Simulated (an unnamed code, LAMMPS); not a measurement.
# Amorphous polyacrylonitrile (as short chains C14N4H18) at 480 K (108 atoms) in motion, part 2 of 4

How do the atoms of amorphous polyacrylonitrile (as short chains C14N4H18) at 480 K (108 atoms) move, and what local order do they keep?

unnamed code; Kohn-Sham DFT, PBE+D3(BJ), PAW (set soft_2), plane waves.

The cell: 42 C, 12 N and 54 H. The network of contacts between molecules at the start is that of the classical potential that made the cell. The density was typed from a rule of thumb and may lie off the real one at this temperature. Only the Γ point is sampled, in a cell whose shortest periodic width is 11 Å.

So far. Step 3 (Single point at the start): Neighbours are counted within 1.34 Å (H-C), 1.85 Å (C-C), 1.62 Å (C-N).

### 4. Dynamics at 480 K

Without a thermostat the total energy must stay constant, which tests forces and time step. The time step is 0.5 fs, short enough for the stretching of bonds to hydrogen.

input.yaml reads:

```yaml
crystal:
  lattice:
    - [10.69066, 0.0, 0.0]
    - [0.0, 10.69066, 0.0]
    - [0.0, 0.0, 10.69066]
  atoms:
    [... the 108 atom lines of step 3 ...]
kpoints:
  mp_grid: { grid: [1, 1, 1] }
hamiltonian:
  xc: pbe
  dispersion: d3bj
scf:
  occupations: { method: gaussian, width: 0.05 }
output:
  forces: true
md:
  timestep: 0.5
  n_steps: 400
  ensemble: nve
  temperature: 480
  initial_velocities: maxwell_boltzmann
  seed: 2648
```

Run with:

```
dft run input.yaml --threads 4 --pin off --max-ram 8192MiB --backend cpu --events-out ev --progress --plain --runs-dir out
```

Numbers of over 12 decimals in the logs are rounded to 6 here.

Output:

```text
Warning: md: disabling space-group detection — thermal motion breaks the input geometry's symmetry, so no spatial operation reduces the k-mesh or symmetrises the density; time reversal is kept, so that k and −k are solved as one point where they differ and the mesh holds both, and exact exchange and, on two spinor components, a DFT+U term hold to it where the run has them: [...]
[...]
Crystal: 108 atoms, lattice volume = 1221.838 Å³
Basis set: ecut = 420 eV, 23847 PW (Γ), exchange–correlation on 144×144×144 points (8 copies of the dense FFT grid, shifted against one another)
Bands: 249, of which v1, the nominal top of the filled ones, is band 141 counted from 1 (140 counted from 0)
Symmetry: 1 space group operations
k-points: 1
[...]
SCF iter   1: F=—  HF=-16004.564806 eV  |F-HF|=—  |Δ(HF+E_count)|=         —  Δρ=4.48e-3  dr2=3.54e-1  ethr=1.77e-3  ⟨swp⟩=6.0  Hψ=1149  notcnv=0  defer=34
[...]
SCF iter  10: F=-16004.548045 eV  HF=-16004.548045 eV  |F-HF|=2.42e-8  |Δ(HF+E_count)|=   2.31e-9  Δρ=2.11e-6  dr2=6.72e-8  ethr=3.55e-11  ⟨swp⟩=2.0  Hψ=671  notcnv=0
SCF 1 converged in 10 iterations: F = -16004.548045 eV  dr2 = 6.72e-8
[...]
md step     0: t =     0.00 fs  T =   480.0 K  F+E_penalty+E_count = -16004.54804509 eV  E_kin = 6.638794 eV  conserved = -15997.90925155 eV  (10 SCF iters)
[... from here on, the SCF cycles and remarks between the steps are left out ...]
md step     1: t =     0.50 fs  T =   484.1 K  F+E_penalty+E_count = -16004.60503792 eV  E_kin = 6.694852 eV  conserved = -15997.91018557 eV  (9 SCF iters)
md step     2: t =     1.00 fs  T =   489.8 K  F+E_penalty+E_count = -16004.68576148 eV  E_kin = 6.774604 eV  conserved = -15997.91115725 eV  (9 SCF iters)
md step     3: t =     1.50 fs  T =   496.0 K  F+E_penalty+E_count = -16004.77286868 eV  E_kin = 6.860692 eV  conserved = -15997.91217678 eV  (9 SCF iters)
md step     4: t =     2.00 fs  T =   501.4 K  F+E_penalty+E_count = -16004.84754806 eV  E_kin = 6.934405 eV  conserved = -15997.91314296 eV  (9 SCF iters)
md step     5: t =     2.50 fs  T =   504.5 K  F+E_penalty+E_count = -16004.89161101 eV  E_kin = 6.977786 eV  conserved = -15997.91382504 eV  (5 SCF iters)
md step     6: t =     3.00 fs  T =   504.5 K  F+E_penalty+E_count = -16004.89135377 eV  E_kin = 6.977285 eV  conserved = -15997.91406835 eV  (5 SCF iters)
md step     7: t =     3.50 fs  T =   500.8 K  F+E_penalty+E_count = -16004.84050259 eV  E_kin = 6.926703 eV  conserved = -15997.91379999 eV  (4 SCF iters)
md step     8: t =     4.00 fs  T =   493.7 K  F+E_penalty+E_count = -16004.74180604 eV  E_kin = 6.828895 eV  conserved = -15997.91291086 eV  (4 SCF iters)
md step     9: t =     4.50 fs  T =   484.2 K  F+E_penalty+E_count = -16004.60873700 eV  E_kin = 6.697455 eV  conserved = -15997.91128169 eV  (4 SCF iters)
md step    10: t =     5.00 fs  T =   474.1 K  F+E_penalty+E_count = -16004.46670456 eV  E_kin = 6.557645 eV  conserved = -15997.90905972 eV  (9 SCF iters)
md step    11: t =     5.50 fs  T =   465.8 K  F+E_penalty+E_count = -16004.34988436 eV  E_kin = 6.442937 eV  conserved = -15997.90694744 eV  (5 SCF iters)
md step    12: t =     6.00 fs  T =   461.6 K  F+E_penalty+E_count = -16004.29014624 eV  E_kin = 6.384144 eV  conserved = -15997.90600181 eV  (4 SCF iters)
md step    13: t =     6.50 fs  T =   462.4 K  F+E_penalty+E_count = -16004.30157497 eV  E_kin = 6.394749 eV  conserved = -15997.90682637 eV  (4 SCF iters)
md step    14: t =     7.00 fs  T =   467.3 K  F+E_penalty+E_count = -16004.37179356 eV  E_kin = 6.462795 eV  conserved = -15997.90899869 eV  (5 SCF iters)
md step    15: t =     7.50 fs  T =   474.1 K  F+E_penalty+E_count = -16004.46807339 eV  E_kin = 6.556610 eV  conserved = -15997.91146387 eV  (5 SCF iters)
md step    16: t =     8.00 fs  T =   480.1 K  F+E_penalty+E_count = -16004.55300458 eV  E_kin = 6.639653 eV  conserved = -15997.91335132 eV  (5 SCF iters)
md step    17: t =     8.50 fs  T =   483.3 K  F+E_penalty+E_count = -16004.59813415 eV  E_kin = 6.683872 eV  conserved = -15997.91426227 eV  (5 SCF iters)
md step    18: t =     9.00 fs  T =   482.8 K  F+E_penalty+E_count = -16004.59091740 eV  E_kin = 6.676908 eV  conserved = -15997.91400988 eV  (5 SCF iters)
md step    19: t =     9.50 fs  T =   479.0 K  F+E_penalty+E_count = -16004.53774243 eV  E_kin = 6.625176 eV  conserved = -15997.91256638 eV  (5 SCF iters)
md step    20: t =    10.00 fs  T =   473.8 K  F+E_penalty+E_count = -16004.46358286 eV  E_kin = 6.553250 eV  conserved = -15997.91033250 eV  (9 SCF iters)
md step    21: t =    10.50 fs  T =   469.8 K  F+E_penalty+E_count = -16004.40513948 eV  E_kin = 6.497040 eV  conserved = -15997.90809964 eV  (5 SCF iters)
md step    22: t =    11.00 fs  T =   469.4 K  F+E_penalty+E_count = -16004.39844962 eV  E_kin = 6.491836 eV  conserved = -15997.90661399 eV  (5 SCF iters)
md step    23: t =    11.50 fs  T =   474.3 K  F+E_penalty+E_count = -16004.46693614 eV  E_kin = 6.560553 eV  conserved = -15997.90638325 eV  (5 SCF iters)
[...]
md step    40: t =    20.00 fs  T =   496.4 K  F+E_penalty+E_count = -16004.78214833 eV  E_kin = 6.865480 eV  conserved = -15997.91666794 eV  (9 SCF iters, 3 dispersion substeps)
md step    41: t =    20.50 fs  T =   482.2 K  F+E_penalty+E_count = -16004.58379533 eV  E_kin = 6.668552 eV  conserved = -15997.91524285 eV  (5 SCF iters, 3 dispersion substeps)
md step    42: t =    21.00 fs  T =   463.3 K  F+E_penalty+E_count = -16004.32067765 eV  E_kin = 6.408111 eV  conserved = -15997.91256700 eV  (5 SCF iters, 3 dispersion substeps)
md step    43: t =    21.50 fs  T =   443.1 K  F+E_penalty+E_count = -16004.03773745 eV  E_kin = 6.128642 eV  conserved = -15997.90909520 eV  (5 SCF iters, 3 dispersion substeps)
md step    44: t =    22.00 fs  T =   425.5 K  F+E_penalty+E_count = -16003.79146526 eV  E_kin = 5.885687 eV  conserved = -15997.90577797 eV  (5 SCF iters, 3 dispersion substeps)
md step    45: t =    22.50 fs  T =   414.3 K  F+E_penalty+E_count = -16003.63454167 eV  E_kin = 5.730693 eV  conserved = -15997.90384906 eV  (4 SCF iters, 3 dispersion substeps)
md step    46: t =    23.00 fs  T =   411.6 K  F+E_penalty+E_count = -16003.59662380 eV  E_kin = 5.692361 eV  conserved = -15997.90426288 eV  (5 SCF iters, 3 dispersion substeps)
md step    47: t =    23.50 fs  T =   416.7 K  F+E_penalty+E_count = -16003.67009299 eV  E_kin = 5.763107 eV  conserved = -15997.90698578 eV  (5 SCF iters, 3 dispersion substeps)
md step    48: t =    24.00 fs  T =   426.6 K  F+E_penalty+E_count = -16003.81098421 eV  E_kin = 5.900166 eV  conserved = -15997.91081857 eV  (5 SCF iters, 3 dispersion substeps)
md step    49: t =    24.50 fs  T =   436.9 K  F+E_penalty+E_count = -16003.95729191 eV  E_kin = 6.043156 eV  conserved = -15997.91413619 eV  (5 SCF iters, 3 dispersion substeps)
md step    50: t =    25.00 fs  T =   443.8 K  F+E_penalty+E_count = -16004.05402278 eV  E_kin = 6.138207 eV  conserved = -15997.91581576 eV  (9 SCF iters, 3 dispersion substeps)
md step    51: t =    25.50 fs  T =   445.1 K  F+E_penalty+E_count = -16004.07132208 eV  E_kin = 6.155772 eV  conserved = -15997.91555056 eV  (5 SCF iters, 3 dispersion substeps)
[...]
md step   281: t =   140.50 fs  T =   485.0 K  F+E_penalty+E_count = -16004.61792964 eV  E_kin = 6.707493 eV  conserved = -15997.91043630 eV  (5 SCF iters)
md step   282: t =   141.00 fs  T =   485.1 K  F+E_penalty+E_count = -16004.61987334 eV  E_kin = 6.708886 eV  conserved = -15997.91098686 eV  (5 SCF iters)
md step   283: t =   141.50 fs  T =   484.5 K  F+E_penalty+E_count = -16004.61305948 eV  E_kin = 6.701490 eV  conserved = -15997.91156925 eV  (5 SCF iters)
md step   284: t =   142.00 fs  T =   482.7 K  F+E_penalty+E_count = -16004.58792678 eV  E_kin = 6.675961 eV  conserved = -15997.91196567 eV  (5 SCF iters)
md step   285: t =   142.50 fs  T =   479.1 K  F+E_penalty+E_count = -16004.53890973 eV  E_kin = 6.626986 eV  conserved = -15997.91192388 eV  (5 SCF iters)
md step   286: t =   143.00 fs  T =   474.1 K  F+E_penalty+E_count = -16004.46844665 eV  E_kin = 6.557285 eV  conserved = -15997.91116174 eV  (4 SCF iters)
md step   287: t =   143.50 fs  T =   468.6 K  F+E_penalty+E_count = -16004.39072645 eV  E_kin = 6.481093 eV  conserved = -15997.90963328 eV  (4 SCF iters)
md step   288: t =   144.00 fs  T =   464.4 K  F+E_penalty+E_count = -16004.33139483 eV  E_kin = 6.423521 eV  conserved = -15997.90787402 eV  (5 SCF iters)
[...]
md step   393: t =   196.50 fs  T =   472.1 K  F+E_penalty+E_count = -16004.44063345 eV  E_kin = 6.529928 eV  conserved = -15997.91070513 eV  (5 SCF iters, 3 dispersion substeps)
md step   394: t =   197.00 fs  T =   465.8 K  F+E_penalty+E_count = -16004.35203211 eV  E_kin = 6.442525 eV  conserved = -15997.90950745 eV  (5 SCF iters, 3 dispersion substeps)
md step   395: t =   197.50 fs  T =   461.1 K  F+E_penalty+E_count = -16004.28593966 eV  E_kin = 6.376973 eV  conserved = -15997.90896627 eV  (4 SCF iters, 3 dispersion substeps)
md step   396: t =   198.00 fs  T =   458.5 K  F+E_penalty+E_count = -16004.25026167 eV  E_kin = 6.341222 eV  conserved = -15997.90903933 eV  (5 SCF iters, 3 dispersion substeps)
md step   397: t =   198.50 fs  T =   458.0 K  F+E_penalty+E_count = -16004.24355066 eV  E_kin = 6.334069 eV  conserved = -15997.90948199 eV  (5 SCF iters, 3 dispersion substeps)
md step   398: t =   199.00 fs  T =   459.1 K  F+E_penalty+E_count = -16004.25903605 eV  E_kin = 6.349215 eV  conserved = -15997.90982112 eV  (5 SCF iters, 3 dispersion substeps)
md step   399: t =   199.50 fs  T =   461.4 K  F+E_penalty+E_count = -16004.29161820 eV  E_kin = 6.381955 eV  conserved = -15997.90966314 eV  (5 SCF iters, 3 dispersion substeps)
md step   400: t =   200.00 fs  T =   465.2 K  F+E_penalty+E_count = -16004.34333898 eV  E_kin = 6.434246 eV  conserved = -15997.90909261 eV  (9 SCF iters, 3 dispersion substeps)
SCF converged after 9 iterations
Free energy (F): -16004.343339 eV
[...]
Internal energy: -16004.343339 eV  (E = F + TS)
E sigma→0 (E₀):  -16004.343339 eV
Fermi energy:    0.623099 eV
[...]
--- Forces (eV/Å), atoms counted from 1 ---
  atom   1  C     -0.78828090     0.91623923     0.05768786
  atom   2  C     -3.08205240    -0.12840293    -0.08872669
  atom   3  C      1.25146647    -2.09841560     0.43569140
  atom   4  C      1.80271176     0.43466160    -0.78111050
  atom   5  N     -1.80547152     0.10926404     0.02287581
  atom   6  C      0.17117500     0.47383690    -2.67231677
  atom   7  C      0.76464242     0.67249590     3.26899017
  atom   8  C     -0.42770636    -0.73743447     0.27206985
  atom   9  N     -0.16063885     0.55569513    -0.15078864
  atom  10  C     -0.64256378     1.73215111    -2.21410601
  atom  11  C     -1.01443468     0.28948128    -0.11789270
  atom  12  C      1.54155335    -0.97327846     2.38122078
  atom  13  N     -0.79057636     0.46691625    -1.86063045
  atom  14  C      1.08726542    -0.77262548    -0.09341066
[...]
atom 107  H      0.75833261    -0.05023112     0.05479652
  atom 108  H     -0.50951307    -0.76559737    -0.45257296
  max |Σ_I F_I| component: 2.29e-4 eV/Å
--- MD trajectory: 400 steps, t = 0.0 → 200.0 fs ---
  final state: T = 465.2 K   F+E_penalty+E_count = -16004.34333898 eV   E_kin = 6.434246 eV
  conserved energy: peak-to-peak 1.823e-2 eV (1.688e-4 eV/atom) over 200.0 fs
```

Run time: 22 min. Hardware: 4 threads of Arm Neoverse V2, shared host; peak memory 1.2 GiB.

The program notes that it switched symmetry off.

The trajectory, sampled:

| time (fs) | T (K) | potential (meV/atom) | conserved (meV/atom) |
| --- | --- | --- | --- |
| 0.0 | 480 | 0.0 | 0.00 |
| 13.5 | 526 | -6.0 | -0.06 |
| 26.5 | 433 | 6.0 | -0.01 |
| 40.0 | 443 | 4.8 | 0.03 |
| 53.5 | 518 | -4.9 | -0.05 |
| 66.5 | 453 | 3.5 | 0.03 |
| 80.0 | 454 | 3.4 | 0.00 |
| 93.5 | 457 | 2.9 | -0.02 |
| 106.5 | 479 | 0.1 | 0.02 |
| 120.0 | 526 | -5.9 | -0.06 |
| 133.5 | 475 | 0.6 | 0.02 |
| 146.5 | 483 | -0.5 | -0.06 |
| 160.0 | 487 | -0.9 | 0.02 |
| 173.5 | 463 | 2.1 | -0.01 |
| 186.5 | 461 | 2.4 | 0.01 |
| 200.0 | 465 | 1.9 | 0.00 |

Mean square displacement from the first frame to the last: C 0.26 Å², N 0.37 Å², H 0.79 Å².

The mean square displacement by time lag:

| time lag (fs) | C (Å²) | H (Å²) | N (Å²) |
| --- | --- | --- | --- |
| 0.5 | 2.6e-5 | 3.0e-4 | 1.9e-5 |
| 4.5 | 0.00194 | 0.0199 | 0.00147 |
| 8.5 | 0.00591 | 0.0479 | 0.00455 |
| 12.5 | 0.0107 | 0.0735 | 0.00874 |
| 21.0 | 0.0208 | 0.0930 | 0.0220 |
| 25.0 | 0.0248 | 0.103 | 0.0293 |
| 29.5 | 0.0295 | 0.130 | 0.0383 |
| 33.5 | 0.0344 | 0.159 | 0.0473 |
| 37.5 | 0.0399 | 0.193 | 0.0570 |
| 41.5 | 0.0455 | 0.216 | 0.0671 |
| 46.0 | 0.0517 | 0.238 | 0.0791 |
| 54.0 | 0.0626 | 0.292 | 0.102 |
| 58.5 | 0.0686 | 0.329 | 0.115 |
| 62.5 | 0.0743 | 0.358 | 0.128 |
| 66.5 | 0.0803 | 0.374 | 0.140 |
| 70.5 | 0.0865 | 0.393 | 0.153 |
| 75.0 | 0.0935 | 0.411 | 0.167 |
| 79.0 | 0.0997 | 0.430 | 0.181 |
| 87.5 | 0.111 | 0.468 | 0.209 |
| 91.5 | 0.116 | 0.478 | 0.222 |
| 95.5 | 0.120 | 0.485 | 0.236 |
| 100.0 | 0.125 | 0.488 | 0.250 |

The drift taken off is the plain mean over atoms, not the centre of mass, so with hydrogen in the cell the heavy atoms' values at short lags are too large.

Over the second half of 200 fs the temperature averages 483 K with swings of 20 K r.m.s. The conserved energy stays within 0.17 meV/atom, peak to peak. From first frame to last H has the largest mean square displacement, 0.79 Å² at the end; the farthest move is 2.03 Å. The run spans 0.20 ps, too short for its means to be equilibrium values.

### 5. Local order late in the run

The g(r) is a mean over the second half; what follows it is taken at the last frame.

Bonds before and after, by the cutoffs listed below:

| pair | bonds before | bonds after | mean before (Å) | mean after (Å) | spread before (Å) | spread after (Å) |
| --- | --- | --- | --- | --- | --- | --- |
| H-C | 54 | 54 | 1.100 | 1.106 | 0.038 | 0.040 |
| C-C | 39 | 39 | 1.512 | 1.525 | 0.044 | 0.065 |
| C-N | 12 | 12 | 1.154 | 1.169 | 0.020 | 0.020 |

Density 0.988 g/cm³, 11.31 Å³ an atom.

Mean of 14 frames. g(r), total and by pair (bins of 0.2 Å):

| r (Å) | total | H-H | H-C | H-N | C-C | C-N | N-N |
| --- | --- | --- | --- | --- | --- | --- | --- |
| 1.00 | 1.83 | 0.00 | 4.69 | 0.00 | 0.00 | 0.00 | 0.00 |
| 1.20 | 2.62 | 0.00 | 4.83 | 0.00 | 0.00 | 8.54 | 0.00 |
| 1.40 | 0.47 | 0.00 | 0.00 | 0.00 | 3.11 | 0.00 | 0.00 |
| 1.60 | 1.06 | 0.54 | 0.00 | 0.00 | 6.15 | 0.00 | 0.00 |
| 1.80 | 0.65 | 2.57 | 0.02 | 0.00 | 0.00 | 0.00 | 0.00 |
| 2.00 | 0.55 | 0.37 | 1.17 | 0.00 | 0.00 | 0.00 | 0.00 |
| 2.20 | 1.49 | 0.70 | 3.30 | 0.22 | 0.05 | 0.00 | 0.00 |
| 2.40 | 0.95 | 1.74 | 0.61 | 0.57 | 1.44 | 0.00 | 0.00 |
| 2.60 | 1.39 | 1.55 | 1.05 | 0.94 | 2.35 | 1.52 | 0.00 |
| 2.80 | 0.92 | 1.10 | 1.27 | 0.87 | 0.30 | 0.16 | 0.00 |
| 3.00 | 0.96 | 1.35 | 0.96 | 1.69 | 0.32 | 0.12 | 0.00 |
| 3.20 | 0.92 | 0.90 | 0.75 | 2.00 | 0.66 | 0.78 | 0.80 |
| 3.40 | 0.98 | 0.68 | 0.92 | 1.67 | 0.53 | 1.96 | 1.45 |
| 3.60 | 0.90 | 0.82 | 0.81 | 1.08 | 0.51 | 2.01 | 0.97 |
| 3.80 | 0.80 | 0.88 | 0.62 | 1.08 | 0.57 | 1.41 | 0.90 |
| 4.00 | 0.86 | 0.86 | 0.76 | 0.87 | 0.76 | 1.39 | 1.28 |
| 4.20 | 0.89 | 0.75 | 0.99 | 0.89 | 0.77 | 1.02 | 1.60 |
| 4.40 | 0.99 | 0.79 | 0.99 | 1.05 | 1.08 | 1.27 | 1.26 |
| 4.60 | 0.93 | 0.84 | 0.87 | 1.14 | 1.02 | 1.08 | 0.73 |
| 4.80 | 0.95 | 1.02 | 0.93 | 1.01 | 0.87 | 0.98 | 0.84 |
| 5.00 | 1.01 | 1.03 | 0.99 | 1.10 | 0.92 | 1.16 | 0.71 |
| 5.20 | 1.03 | 1.06 | 0.99 | 1.20 | 1.01 | 0.89 | 1.10 |

Bonds by pair of elements; cutoffs follow the first minimum of g(r), held within bounds set by covalent radii, and pairs that aren't listed don't count as bonded:

| pair A-B | cutoff (Å) | bonds | mean length (Å) | spread (Å) | shortest (Å) | B about A | A about B |
| --- | --- | --- | --- | --- | --- | --- | --- |
| H-C | 1.34 | 54 | 1.11 | 0.04 | 1.03 | 1 | 1.29 |
| C-C | 1.85 | 39 | 1.52 | 0.065 | 1.40 | 1.86 | 1.86 |
| C-N | 1.62 | 12 | 1.17 | 0.02 | 1.14 | 0.286 | 1 |

How many atoms have how many bonded neighbours:

| element | mean | 1 | 2 | 4 |
| --- | --- | --- | --- | --- |
| C | 3.43 | 0 | 12 | 30 |
| H | 1 | 54 | 0 | 0 |
| N | 1 | 12 | 0 | 0 |

Bond angles, per cent of each kind in bins of 5°:

| angle (°) | C-C-H | C-C-C | H-C-H | C-C-N |
| --- | --- | --- | --- | --- |
| 90–95 | 0.0 | 0.0 | 3.3 | 0.0 |
| 95–100 | 5.9 | 0.0 | 0.0 | 0.0 |
| 100–105 | 21.6 | 10.4 | 16.7 | 0.0 |
| 105–110 | 33.3 | 25.0 | 36.7 | 0.0 |
| 110–115 | 26.5 | 39.6 | 26.7 | 0.0 |
| 115–120 | 11.8 | 20.8 | 13.3 | 0.0 |
| 120–125 | 1.0 | 2.1 | 3.3 | 0.0 |
| 125–130 | 0.0 | 2.1 | 0.0 | 0.0 |
| 130–135 | 0.0 | 0.0 | 0.0 | 0.0 |
| 135–140 | 0.0 | 0.0 | 0.0 | 0.0 |
| 140–145 | 0.0 | 0.0 | 0.0 | 0.0 |
| 145–150 | 0.0 | 0.0 | 0.0 | 0.0 |
| 150–155 | 0.0 | 0.0 | 0.0 | 0.0 |
| 155–160 | 0.0 | 0.0 | 0.0 | 0.0 |
| 160–165 | 0.0 | 0.0 | 0.0 | 16.7 |
| 165–170 | 0.0 | 0.0 | 0.0 | 58.3 |
| 170–175 | 0.0 | 0.0 | 0.0 | 0.0 |
| 175–180 | 0.0 | 0.0 | 0.0 | 25.0 |

Bond angles (no mean is given where the spread exceeds 20°):

| angle | count | mean (°) | spread (°) |
| --- | --- | --- | --- |
| C-C-H | 102 | 108 | 5.7 |
| C-C-C | 48 | 112 | 5.4 |
| H-C-H | 30 | 109 | 5.8 |
| C-C-N | 12 | 169 | 4.9 |

Bond length by coordination (bonds to H left out):

| element | coordination | atoms | mean bond length (Å) |
| --- | --- | --- | --- |
| C | 2 | 12 | 1.31 |
| C | 4 | 30 | 1.54 |

With the cutoffs above, 71 % of C atoms have 4, all H atoms have 1 and all N atoms have 1 bonded neighbour. The C-C-H angle averages 108° with a spread of 6°.

(Part 2 of 4 ends here.)

[Logs are printed without paths, hosts, clocks, repeated set-up lines and the standing remarks that a program may print on its own settings, such as how far it seeks lower states.]

[Hosts, paths, dates, database ids (printed as entryN), source tags and the programs' standing remarks are cut or masked in the printed files.]
